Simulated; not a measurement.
# Calculated records

```
A hypothetical structure for LuAl2B2
1.0
    -1.84188    1.84188    4.68529
     1.84188   -1.84188    4.68529
     1.84188    1.84188   -4.68529
Lu Al B
1 2 2
Direct
  0.00000 0.00000 0.00000
  0.25000 0.75000 0.50000
  0.75000 0.25000 0.50000
  0.59713 0.59713 0.00000
  0.40287 0.40287 0.00000
# method: DFT, PBE, plane-wave PAW, default files, scalar-relativistic, no spin, cell and ions relaxed at zero pressure (and 1 further level or step)
# program: unnamed code
# settings of one run: cutoff 420 eV, 10×10×10 k-mesh, Fermi-Dirac occupations, smearing width 0.05 eV
# cost: 2 runs, 29 s in all on 4 threads of Arm Neoverse V2, shared host (the runs of this entry)
# notes: Bands cross the Fermi level, so it is a metal or semimetal at this level. The electron count is odd, which forces that without spin polarisation or a larger cell. Spin-orbit coupling is left out, which can matter for elements this heavy.
# space group, relaxed: I4/mmm
# conventional cell: a = 3.684, b = 3.684, c = 9.371 Å; α = 90.0°, β = 90.0°, γ = 90.0°
# volume per atom: 12.72 Å³ (guess 13.69)
```

[Logs are printed without paths, hosts, clocks, repeated set-up lines and the standing remarks that a program may print on its own settings, such as how far it seeks lower states.]

[Hosts, paths, dates, database ids (printed as entryN), source tags and the programs' standing remarks are cut or masked in the printed files.]
